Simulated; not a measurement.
# How many bands does the GW gap of CuCl (honeycomb monolayer) need?, part 2 of 2

Aim: see how the G0W0 gap of CuCl (honeycomb monolayer) on PBE moves with empty bands and screening cutoff, and what each rung costs.

G0W0 on PBE, plane waves, PAW. Known limits of the many-body steps: not at the basis limit; coarse mesh for a sheet; d shell near the gap, gap tends to lie low.

So far. Step 5 (738 empty bands, screening to 105 eV): Against the run with 6×6×1 mesh, 402 empty bands, screening to 70 eV, the gap moves by −0.15 eV.

In doubt: one-shot GW on d or f shells is unsure (steps 2, 3, 4, 5, 6, 7), so the values of those runs are not to be relied on.

**6. Changing the k mesh: 3×3×1 mesh, 186 empty bands, screening to 42 eV**

Only the mesh changes. It samples the long-range screening, which converges on its own terms. Bands and cutoff differ from the step before, so it is read against an earlier run that matches them.

Contents of input.yaml:

```yaml
crystal:
  lattice:
    - [3.8798615534, 0.0, 0.0]
    - [-1.9399307767, 3.3600586684, 0.0]
    - [0.0, 0.0, 23.2]
  atoms:
    - { symbol: Cu, position: [0.3333333333, 0.6666666667, 0.5000762377] }
    - { symbol: Cl, position: [0.6666666667, 0.3333333333, 0.4999237623] }
  periodic: [true, true, false]
kpoints:
  mp_grid: { grid: [3, 3, 1] }
hamiltonian:
  xc: pbe
scf:
  occupations: { method: fixed }
gw:
  n_empty_bands: 186
  ecut_chi: 42.0
  qp_bands: [v2, c2]
  qp_kpoints: band_edges
  screening: { model: contour_deformation }
```

The run is started by

```bash
dft run input.yaml --threads 8 --pin off --max-ram 13824MiB --backend cpu --events-out ev --progress --plain --runs-dir out
```

Numbers of over 12 decimals in the logs are rounded to 6 here.

Log:

```text
[...]
Crystal: 2 atoms, lattice volume = 302.448 Å³
Basis set: ecut = 420 eV, 5981 PW (Γ)
Bands: 17, of which v1, the nominal top of the filled ones, is band 13 counted from 1 (12 counted from 0)
Symmetry: 6 space group operations
[...]
k-points: 3 of 9 (time reversal used)
[...]
1    15     -0.2581    -3.6714    -2.8362    -6.9688  0.6712     0.2237     0.2031  root
     2    12     -5.7620   -46.1017     7.2484   -36.4588  0.5571    -7.2226    -8.1565  root ?
     2    13     -5.3535   -43.6446     6.3301   -34.7416  0.5753    -6.8446    -7.9264  root ?
     2    14      0.0345    -3.8024    -3.5104    -7.8712  0.6547     0.6561     0.5929  root
     2    15      0.5328    -9.2268    -4.5318   -14.6473  0.6186     1.6532     1.4216  root ?
[key lines of the parts left out:]
SCF converged after 7 iterations
Free energy (F): -7705.299953 eV
Fermi energy:    -4.386672 eV
```

Wall time 6.3 s (8 threads of Arm Neoverse V1, shared host); peak memory 1.2 GiB.

This step gave:

```yaml
bands_summed: 199
plane_waves_in_the_screening_matrix: 181
g0w0_gap_on_the_mesh: 2.725 eV
k_of_the_valence_top: 0, 0, 0
k_of_the_conduction_bottom: 0, 0, 0
starting_gap_on_the_mesh: 1.141 eV
least_direct_g0w0_gap_on_the_computed_points: 2.725 eV
```

Against the run with 6×6×1 mesh, 186 empty bands, screening to 42 eV, the gap moves by −1.32 eV, while the start moved by −0.02 eV.

**7. Changing the k mesh: 9×9×1 mesh, 186 empty bands, screening to 42 eV**

Edit input.yaml of step 6 so:

```diff
@@ -10,3 +10,3 @@
 kpoints:
-  mp_grid: { grid: [3, 3, 1] }
+  mp_grid: { grid: [9, 9, 1] }
 hamiltonian:
```

Log:

```text
[...]
Crystal: 2 atoms, lattice volume = 302.448 Å³
Basis set: ecut = 420 eV, 5981 PW (Γ)
Bands: 17, of which v1, the nominal top of the filled ones, is band 13 counted from 1 (12 counted from 0)
Symmetry: 6 space group operations
[...]
k-points: 12 of 81 (time reversal used)
[...]
7    14     -0.6582    -8.8171    -3.1681   -13.4239  0.7430     0.6898     0.7805  root
[...]
11    12     -5.8132   -46.0734     7.3979   -36.4714  0.6422    -7.7765    -8.0173  root ?
    11    13     -5.3945   -43.6546     6.7265   -34.7625  0.6708    -7.4393    -7.5601  root ?
    11    14      0.0181    -3.8109    -3.1311    -7.8882  0.7693     1.0950     0.9643  root ?
    11    15      0.4987    -9.2372    -3.3351   -14.6475  0.7023     2.0699     2.5738  root ?
[key lines of the parts left out:]
SCF converged after 8 iterations
Free energy (F): -7705.364579 eV
Fermi energy:    -4.439987 eV
```

Elapsed: 64 s, on 8 threads; peak memory 2.5 GiB; 7.9 min of CPU time.

This step gave:

* bands summed: 199
* plane waves in the screening matrix: 181
* G0W0 gap on the mesh: 4.232 eV
* k of the valence top: 0, 0, 0
* k of the conduction bottom: 0, 0, 0
* starting gap on the mesh: 1.165 eV
* least direct G0W0 gap on the computed points: 4.232 eV

Against the run with 3×3×1 mesh, 186 empty bands, screening to 42 eV, the gap moves by +1.51 eV, while the start moved by +0.02 eV.

**8. Convergence and cost**

Times are wall times on 8 threads of Arm Neoverse V1, shared host, good to a factor of about two.

```
 mesh        files            frequency  bands summed  cutoff (eV)  start (eV)  G0W0 (eV)     time  host memory (GiB)
6×6×1  default PAW  contour deformation            79           21       1.163      5.489    6.4 s                1.0
6×6×1  default PAW  contour deformation           199           42       1.163      4.044     19 s                2.3
6×6×1  default PAW  contour deformation           415           70       1.163      3.664     75 s                5.6
6×6×1  default PAW  contour deformation           751          105       1.163      3.514  4.9 min                 12
3×3×1  default PAW  contour deformation           199           42       1.141      2.725    6.3 s                1.2
9×9×1  default PAW  contour deformation           199           42       1.165      4.232     64 s                2.5
```

How the two edges are built up, in eV (the quasiparticle level is the starting level plus Σx plus Σc less Vxc):

```csv
run,edge,start,Σx,Σc,Vxc,Z,QP
79 bands,valence top,-4.44,-41.34,4.86,-33.81,0.70,-7.10
79 bands,conduction bottom,-3.27,-7.42,-2.56,-11.65,0.77,-1.61
199 bands,valence top,-4.44,-41.34,5.59,-33.81,0.68,-6.38
199 bands,conduction bottom,-3.27,-7.42,-3.28,-11.65,0.76,-2.34
415 bands,valence top,-4.43,-41.34,5.92,-33.81,0.67,-6.04
415 bands,conduction bottom,-3.27,-7.42,-3.33,-11.65,0.76,-2.38
751 bands,valence top,-4.44,-41.34,6.03,-33.81,0.67,-5.93
751 bands,conduction bottom,-3.27,-7.42,-3.37,-11.65,0.76,-2.42
```

**9. Results**

* 79 bands, 21 eV: 5.489 eV
* 199 bands, 42 eV: 4.044 eV
* 415 bands, 70 eV: 3.664 eV
* 751 bands, 105 eV: 3.514 eV
* mesh and start: 6×6×1, PBE

From 79 to 751 bands the gap moves by −1.98 eV while the time grows 46-fold. Σc changes by +1.17 eV at the valence top and −0.80 eV at the conduction bottom, so both edges matter. On the 3×3×1 mesh in place of 6×6×1 the gap differs by −1.32 eV, of which −0.02 eV is already in the start. On the 9×9×1 mesh in place of 6×6×1 the gap differs by +0.19 eV, of which +0.003 eV is already in the start. The mesh in the plane is coarse for a sheet; gap and any exciton binding can still move on denser ones. A d shell, filled or nearly so, lies near the gap. One-shot GW converges very slowly in bands there, not always from below, and on a semilocal start the gap tends to come out low; starts rich in exact exchange can overshoot instead. The program marks a band-edge row as in doubt, so the gap is less sure than its digits.

[Paths, hosts, dates, memory and timing lines, banners, echoed tables and standing remarks are left out of the program output.]

[Logs are printed without paths, hosts, clocks, repeated set-up lines and the standing remarks that a program may print on its own settings, such as how far it seeks lower states.]

[Runs of the session that timed out or met a known fault of the program may be left out.]

[Cells called generated may have been cut or substituted from an entry of the Crystallography Open Database or the Materials Project.]

[Hosts, paths, dates, database ids (printed as entryN), source tags and the programs' standing remarks are cut or masked in the printed files.]
